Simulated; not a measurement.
# GaP/AlP: band offsets and transmission through a thin layer, part 3 of 6

Aim: the band alignment of GaP/AlP and what a thin layer of the second crystal passes. The lead is GaP zinc blende(001) and the layer set into it AlP zinc blende(001), on a common net of side 3.896 Å (+0.0 % and +0.0 % against typed lattice constants near PBE's). Layer spacings come from each crystal relaxed along the normal on that net, and the joins take bond lengths estimated from both crystals. The first steps treat the bulk crystals alone.

PBE DFT, plane waves, PAW files (the session's first sound run).

So far, gap on the k-mesh (eV): step 3 (the bulk crystal and its band edges, crystal GaP zinc blende(001)) 1.57; step 5 (band edges, crystal AlP zinc blende(001)) 1.63.

**7. T(E) of the stack, stack GaP 14 / AlP 4, barrier thickness 5.5 Å**

Level of this step: PBE DFT, plane waves, PAW files; ballistic transmission by layer matching, the first crystal as both leads.

System of this step: GaP (14) / AlP (4). The cell holds 18 atoms: 9 P, 7 Ga and 2 Al. Its edges and angles: a = 3.896 Å, b = 3.896 Å, c = 24.909 Å, α = 85.5°, β = 85.5°, γ = 90.0°. Regions: 0: GaP, 14 atoms (7 P and 7 Ga); 1: AlP, 4 atoms (2 P and 2 Al). The structure's axis is c.

A thicker layer on the same net, with the same lead.

Contents of input.yaml:

```yaml
crystal:
  lattice:
    - [3.8961583643, 0.0, 0.0]
    - [0.0, 3.8961583643, 0.0]
    - [1.9480791822, 1.9480791822, 24.755937479]
  atoms:
    - { symbol: P, position: [0.5, 0.0, 0.0] }
    - { symbol: Ga, position: [0.4722263697, 0.4722263697, 0.0555472606] }
    - { symbol: P, position: [-0.0555472606, 0.4444527394, 0.1110945213] }
    - { symbol: Ga, position: [-0.0833208909, -0.0833208909, 0.1666417819] }
    - { symbol: P, position: [0.3889054787, -0.1110945213, 0.2221890425] }
    - { symbol: Ga, position: [0.3611318484, 0.3611318484, 0.2777363031] }
    - { symbol: P, position: [-0.1666417819, 0.3333582181, 0.3332835638] }
    - { symbol: Ga, position: [-0.1944154122, -0.1944154122, 0.3888308244] }
    - { symbol: P, position: [0.2778109575, -0.2221890425, 0.444378085] }
    - { symbol: Ga, position: [0.2500373272, 0.2500373272, 0.4999253456] }
    - { symbol: P, position: [-0.2777363031, 0.2222636969, 0.5554726063] }
    - { symbol: Ga, position: [-0.3055099334, -0.3055099334, 0.6110198669] }
    - { symbol: P, position: [0.1667164362, -0.3332835638, 0.6665671275] }
    - { symbol: Ga, position: [0.1389428059, 0.1389428059, 0.7221143881] }
    - { symbol: P, position: [-0.3890149577, 0.1109850423, 0.7780299155] }
    - { symbol: Al, position: [-0.4168074352, -0.4168074352, 0.8336148703] }
    - { symbol: P, position: [0.0554000874, -0.4445999126, 0.8891998252] }
    - { symbol: Al, position: [0.02760761, 0.02760761, 0.94478478] }
kpoints:
  mp_grid: { grid: [6, 6, 1] }
scf:
  occupations: { method: fixed }
  max_iter: 120
hamiltonian:
  xc: pbe
output:
  eigenvalues: true
  transmission:
    leads: [[6, 8]]
    kpoints: [[0.0, 0.0]]
    e_range: [-1.5, 3.6]
    de: 0.06
  write_potential: true
  write_density: true
  volumetric_format: npy
  elf: true
```

The run is started by

```
dft run input.yaml --threads 8 --pin off --max-ram 20480MiB --backend cpu --events-out ev --progress --plain --runs-dir out
```

Numbers of over 12 decimals in the logs are rounded to 6 here.

The program printed:

```text
Warning: crystal.symmetry: narrowed to the stabiliser of the k-point mesh — unitary ops 4 → 1; excluded 3 operations that carry a point of the 6×6×1 mesh (shift [0, 0, 0]) off the mesh (the run samples exactly the mesh kpoints.mp_grid names, as under crystal.symmetry.detect: false, and its converged state has the mesh's symmetry, not the crystal's; ε∞, the Born charges and the force constants of a linear response (`dielectric:` by the response, `phonons.method: dfpt`) are averaged over those of the crystal's operations that the state keeps within a tolerance, where `mesh_tensors`, `unaveraged_element` or `gamma_mean_max_change_ev_ang2` stands beside them; [rest of the remark cut]
[...]
Crystal: 18 atoms, lattice volume = 375.796 Å³
Basis set: ecut = 420 eV, 7407 PW (Γ)
Bands: 89, of which v1, the nominal top of the filled ones, is band 71 counted from 1 (70 counted from 0)
Symmetry: 1 space group operations
k-points: 20 of 36 (time reversal used)
[...]
SCF iter   1: F=—  HF=-34365.757552 eV  |F-HF|=—  |Δ(HF+E_count)|=         —  Δρ=1.34e-3  dr2=1.26e-2  ethr=1.77e-3  ⟨swp⟩=6.2  Hψ=6347  notcnv=0  defer=304
[...]
SCF iter   8: F=-34365.751273 eV  HF=-34365.751273 eV  |F-HF|=3.09e-8  |Δ(HF+E_count)|=   8.47e-8  Δρ=1.63e-6  dr2=5.07e-8  ethr=7.04e-11  ⟨swp⟩=13.2  Hψ=8880  notcnv=0
SCF 1 converged in 8 iterations: F = -34365.751273 eV  dr2 = 5.07e-8
[...]
transmission: 4 of 40 steps passed
transmission: 20 of 40 steps passed
transmission: 36 of 40 steps passed
transmission: 40 of 40 steps passed
SCF converged after 8 iterations
Free energy (F): -34365.751273 eV
[...]
Internal energy: -34365.751273 eV  (E = F + TS)
E sigma→0 (E₀):  -34365.751273 eV
Fermi energy:    6.303696 eV
[...]
--- Band table (eV; the first three rows and the last of 20) ---
  k-point 0: bands = [... 67 lower, 5.8654, 6.2893, 6.3035, 6.3037, 7.7947, 8.0485, 8.0782, 8.1976, ... 14 higher]
  k-point 1: bands = [... 67 lower, 5.8700, 5.9051, 5.9599, 6.2049, 8.2451, 8.4108, 8.6917, 8.7073, ... 14 higher]
  k-point 2: bands = [... 67 lower, 5.3866, 5.5785, 5.7150, 5.8481, 8.3086, 8.4329, 8.5891, 8.8493, ... 14 higher]
  k-point 19: bands = [... 67 lower, 3.7179, 3.7384, 3.8242, 3.8250, 7.9276, 8.0680, 8.2456, 8.3284, ... 14 higher]
--- Transmission ---
  basis      : 137 plane waves across, 40 finite elements along
  points     : 1, as listed
[...]
channels       : 0.000000e0 a spin
[...]
slowest decay  : 0.0983 /Å at (0.0000, 0.0000)
  junction   : crystal 0 to crystal 0, 10.31 to 32.32 Å
    transmission   : 0.000000e0 a spin
[...]
```

It took 14 s on 8 threads of Arm Neoverse V2, shared host; peak memory 1.7 GiB; 1.8 min of CPU time.

This step gave:

| Quantity | Value |
| --- | --- |
| free energy | -34365.7513 eV |
| Fermi energy | 6.304 eV |
| gap on the k-mesh | 1.491 eV |
| potential step in the lower lead | 0.6 meV |

One spin. Table of transmission, mean over the listed wavevectors by energy, zero at the highest filled level on the SCF mesh:

```
energy (eV)  transmission, mean over the listed wavevectors
      -1.50                                            2.84
      -1.38                                            2.81
      -1.20                                            2.74
      -1.08                                            2.68
      -0.96                                            2.60
      -0.84                                            2.52
      -0.66                                            2.37
      -0.54                                            2.24
      -0.42                                            2.09
      -0.24                                            1.77
      -0.12                                            1.45
       0.00                                           0.909
       0.18                                               0
       0.30                                               0
       0.42                                               0
       0.54                                               0
       0.72                                               0
       0.84                                               0
       0.96                                               0
       1.14                                               0
       1.26                                               0
       1.38                                               0
       1.56                                               0
       1.68                                          0.0996
       1.80                                           0.851
       1.92                                            1.30
       2.10                                            2.00
       2.22                                            2.08
       2.34                                            2.11
       2.40                                            2.12
       2.52                                            2.11
       2.64                                            2.07
       2.76                                            1.99
       2.94                                            1.39
       3.06                                           0.821
       3.18                                           0.132
       3.30                                           0.973
       3.48                                           0.999
       3.60                                            2.57
```

Electrostatic potential energy in the ca plane at fractional y = 0.028, with atoms of P and Al within 0.2 Å of it. With pseudopotentials it is smooth inside the atoms' cores, unlike the true potential.

Ten even steps from '0' (-21 eV) to '9' (10 eV), each cell a mean:
```
76668999999988789999999865678899999998435447
75457999999974468899999998875578999998754468
76567999999862147889999999730017999999987765
88778999999974357889999999710004899999999720
99999999999988788999999999830005899999999610
99998888877889999999999888874247999999999720
99998767755689999999998744578889999999877762
99998767754579999999998421258999999998643467
99999888876689999999997411148999999997445347
88889999988889999999998621258999999997357537
```
Columns run along c (16.0 Å, from fractional 0.36 to 1.00 of the cell; values clipped at the 3rd and 97th percentile), rows up along a (3.9 Å). Atoms in or near the plane, at fractional coordinates: P at (0.00, 0.50), Al at (0.94, 0.03).

Valence density in the ca plane at fractional y = 0.028, with atoms of P and Al within 0.2 Å of it. It is the smooth field of the valence electrons, not physical close to the nuclei.

Values in e/Å³, 6 rows by 16 columns, each cell a mean:
```
0.1 0.0 0.1 0.9 3.6 0.2 0.0 0.1 0.3 0.4 0.2 0.1 0.1 0.3 0.4 0.1
0.4 0.1 0.1 0.2 0.6 0.2 0.1 0.1 0.3 0.4 0.2 0.0 0.1 0.4 0.6 0.2
0.5 0.2 0.0 0.1 0.3 0.5 0.3 0.1 0.1 0.2 0.2 0.1 0.1 0.3 0.4 0.1
0.5 0.2 0.0 0.0 0.3 0.6 0.5 0.1 0.0 0.1 0.2 0.4 0.3 0.2 0.1 0.1
0.3 0.1 0.0 0.1 0.3 0.5 0.3 0.1 0.1 0.1 0.2 0.5 0.5 0.2 0.0 0.0
0.1 0.0 0.1 0.5 1.1 0.2 0.1 0.1 0.1 0.2 0.2 0.2 0.2 0.2 0.1 0.1
```
Columns run along c (16.0 Å, from fractional 0.00 to 0.64 of the cell), rows up along a (3.9 Å).

ELF in the ca plane at fractional y = 0.028, with atoms of P and Al within 0.2 Å of it. It is the smooth field of the valence electrons, not physical close to the nuclei.

Ten even steps from '0' (0.01) to '9' (0.90), each cell a mean:
```
41000013431012221000246775322322112468876421
85200012332112321000247875322210002578899631
97630001222234664200146775322210001577899742
46862000112358987531124554323332112478899742
04874100001478888863212222234565422467887531
04874100001478659984211000135778742345654211
77762000001478769984210000136789843223211001
97531000112368988863211000136789843222100001
64200001322236887532122322235778743223210001
21000013332123443210135654334555532346542101
```
Columns run along c (16.0 Å, from fractional 0.00 to 0.64 of the cell), rows up along a (3.9 Å).

At the listed wavevectors the lead's channels close after +0.06 eV and open again at +1.68 eV (grid energies). At +1.88 eV, 0.2 eV over the upper of these grid energies, the mean transmission is 1.3, and at -0.14 eV it is 1.5. In the worse lead the potential repeats within 0.6 meV, which the program lets pass.

**8. T(E) of the stack, stack GaP 14 / AlP 6, barrier thickness 8.25 Å**

System of this step: GaP (14) / AlP (6). The cell holds 20 atoms: 10 P, 7 Ga and 3 Al. Its edges and angles: a = 3.896 Å, b = 3.896 Å, c = 27.508 Å, α = 90.0°, β = 90.0°, γ = 90.0°. Regions: 0: GaP, 14 atoms (7 P and 7 Ga); 1: AlP, 6 atoms (3 P and 3 Al). The structure's axis is c.

A thicker layer on the same net, with the same lead.

Contents of input.yaml:

```yaml
crystal:
  lattice:
    - [3.8961583643, 0.0, 0.0]
    - [0.0, 3.8961583643, 0.0]
    - [0.0, 0.0, 27.5080528128]
  atoms:
    - { symbol: P, position: [0.5, 0.0, 0.0] }
    - { symbol: Ga, position: [0.5, 0.5, 0.0499898892] }
    - { symbol: P, position: [0.0, 0.5, 0.0999797783] }
    - { symbol: Ga, position: [0.0, 0.0, 0.1499696675] }
    - { symbol: P, position: [0.5, 0.0, 0.1999595566] }
    - { symbol: Ga, position: [0.5, 0.5, 0.2499494458] }
    - { symbol: P, position: [0.0, 0.5, 0.299939335] }
    - { symbol: Ga, position: [0.0, 0.0, 0.3499292241] }
    - { symbol: P, position: [0.5, 0.0, 0.3999191133] }
    - { symbol: Ga, position: [0.5, 0.5, 0.4499090025] }
    - { symbol: P, position: [0.0, 0.5, 0.4998988916] }
    - { symbol: Ga, position: [0.0, 0.0, 0.5498887808] }
    - { symbol: P, position: [0.5, 0.0, 0.5998786699] }
    - { symbol: Ga, position: [0.5, 0.5, 0.6498685591] }
    - { symbol: P, position: [0.0, 0.5, 0.7001898708] }
    - { symbol: Al, position: [0.0, 0.0, 0.7502136829] }
    - { symbol: P, position: [0.5, 0.0, 0.8002374951] }
    - { symbol: Al, position: [0.5, 0.5, 0.8502613073] }
    - { symbol: P, position: [0.0, 0.5, 0.9002851194] }
    - { symbol: Al, position: [0.0, 0.0, 0.9503089316] }
kpoints:
  mp_grid: { grid: [6, 6, 1] }
scf:
  occupations: { method: fixed }
  max_iter: 120
hamiltonian:
  xc: pbe
output:
  eigenvalues: true
  transmission:
    leads: [[6, 8]]
    kpoints: [[0.0, 0.0]]
    e_range: [-1.5, 3.6]
    de: 0.06
  write_potential: true
  write_density: true
  volumetric_format: npy
```

The program printed:

```text
[...]
Crystal: 20 atoms, lattice volume = 417.574 Å³
Basis set: ecut = 420 eV, 8235 PW (Γ)
Bands: 95, of which v1, the nominal top of the filled ones, is band 75 counted from 1 (74 counted from 0)
Symmetry: 4 space group operations
[...]
k-points: 16 of 36
[...]
k-point 15: bands = [... 71 lower, 3.7140, 3.7153, 3.7197, 3.7223, 7.7429, 7.7556, 8.0662, 8.2410, ... 16 higher]
--- Transmission ---
  basis      : 137 plane waves across, 43 finite elements along
  points     : 1, as listed
[...]
channels       : 0.000000e0 a spin
[...]
slowest decay  : 0.0979 /Å at (0.0000, 0.0000)
  junction   : crystal 0 to crystal 0, 10.31 to 35.07 Å
    transmission   : 0.000000e0 a spin
[...]
[key lines of the parts left out:]
SCF converged after 8 iterations
Free energy (F): -35660.193195 eV
Fermi energy:    6.178204 eV
```

The job ended after 14 s (8 threads; peak memory 1.8 GiB; 1.7 min of CPU time).

At the listed wavevectors the lead's channels close after +0.06 eV and open again at +1.68 eV (grid energies). At +1.88 eV, 0.2 eV over the upper of these grid energies, the mean transmission is 0.96, and at -0.14 eV it is 0.84. In the worse lead the potential repeats within 0.6 meV, which the program lets pass.

**9. T(E) of the stack, stack GaP 14 / AlP 8, barrier thickness 11 Å**

System of this step: GaP (14) / AlP (8). The cell holds 22 atoms: 11 P, 7 Ga and 4 Al. Its edges and angles: a = 3.896 Å, b = 3.896 Å, c = 30.385 Å, α = 86.3°, β = 86.3°, γ = 90.0°. Regions: 0: GaP, 14 atoms (7 P and 7 Ga); 1: AlP, 8 atoms (4 P and 4 Al). The structure's axis is c.

A thicker layer on the same net, with the same lead.

Contents of input.yaml:

```yaml
crystal:
  lattice:
    - [3.8961583643, 0.0, 0.0]
    - [0.0, 3.8961583643, 0.0]
    - [1.9480791822, 1.9480791822, 30.2601681466]
  atoms:
    - { symbol: P, position: [0.5, 0.0, 0.0] }
    - { symbol: Ga, position: [0.4772783068, 0.4772783068, 0.0454433863] }
    - { symbol: P, position: [-0.0454433863, 0.4545566137, 0.0908867726] }
    - { symbol: Ga, position: [-0.0681650795, -0.0681650795, 0.136330159] }
    - { symbol: P, position: [0.4091132274, -0.0908867726, 0.1817735453] }
    - { symbol: Ga, position: [0.3863915342, 0.3863915342, 0.2272169316] }
    - { symbol: P, position: [-0.136330159, 0.363669841, 0.2726603179] }
    - { symbol: Ga, position: [-0.1590518521, -0.1590518521, 0.3181037042] }
    - { symbol: P, position: [0.3182264547, -0.1817735453, 0.3635470906] }
    - { symbol: Ga, position: [0.2955047616, 0.2955047616, 0.4089904769] }
    - { symbol: P, position: [-0.2272169316, 0.2727830684, 0.4544338632] }
    - { symbol: Ga, position: [-0.2499386248, -0.2499386248, 0.4998772495] }
    - { symbol: P, position: [0.2273396821, -0.2726603179, 0.5453206358] }
    - { symbol: Ga, position: [0.2046179889, 0.2046179889, 0.5907640222] }
    - { symbol: P, position: [-0.3182543443, 0.1817456557, 0.6365086886] }
    - { symbol: Al, position: [-0.3409914563, -0.3409914563, 0.6819829127] }
    - { symbol: P, position: [0.1362714316, -0.3637285684, 0.7274571368] }
    - { symbol: Al, position: [0.1135343196, 0.1135343196, 0.7729313608] }
    - { symbol: P, position: [-0.4092027925, 0.0907972075, 0.8184055849] }
    - { symbol: Al, position: [-0.4319399045, -0.4319399045, 0.863879809] }
    - { symbol: P, position: [0.0453229835, -0.4546770165, 0.9093540331] }
    - { symbol: Al, position: [0.0225858714, 0.0225858714, 0.9548282572] }
kpoints:
  mp_grid: { grid: [6, 6, 1] }
scf:
  occupations: { method: fixed }
  max_iter: 120
hamiltonian:
  xc: pbe
output:
  eigenvalues: true
  transmission:
    leads: [[6, 8]]
    kpoints: [[0.0, 0.0]]
    e_range: [-1.5, 3.6]
    de: 0.06
  write_potential: true
  write_density: true
  volumetric_format: npy
```

The program printed:

```text
[...]
Crystal: 22 atoms, lattice volume = 459.351 Å³
Basis set: ecut = 420 eV, 9049 PW (Γ)
Bands: 101, of which v1, the nominal top of the filled ones, is band 79 counted from 1 (78 counted from 0)
Symmetry: 1 space group operations
k-points: 20 of 36 (time reversal used)
[...]
k-point 19: bands = [... 75 lower, 3.5628, 3.5778, 3.6306, 3.6308, 7.5898, 7.6563, 8.0034, 8.0468, ... 18 higher]
--- Transmission ---
  basis      : 137 plane waves across, 48 finite elements along
  points     : 1, as listed
[...]
channels       : 0.000000e0 a spin
[...]
slowest decay  : 0.0977 /Å at (0.0000, 0.0000)
  junction   : crystal 0 to crystal 0, 10.31 to 37.82 Å
    transmission   : 0.000000e0 a spin
[...]
[key lines of the parts left out:]
SCF converged after 8 iterations
Free energy (F): -36954.634567 eV
Fermi energy:    6.079525 eV
```

Run time: 19 s. Hardware: 8 threads; peak memory 2.2 GiB; 2.5 min of CPU time.

At the listed wavevectors the lead's channels close after +0.06 eV and open again at +1.68 eV (grid energies). At +1.88 eV, 0.2 eV over the upper of these grid energies, the mean transmission is 0.50, and at -0.14 eV it is 0.46. In the worse lead the potential repeats within 0.7 meV, which the program lets pass.

[end of part 3 of 6]

[Logs are printed without paths, hosts, clocks, repeated set-up lines and the standing remarks that a program may print on its own settings, such as how far it seeks lower states.]

[Hosts, paths, dates, database ids (printed as entryN), source tags and the programs' standing remarks are cut or masked in the printed files.]
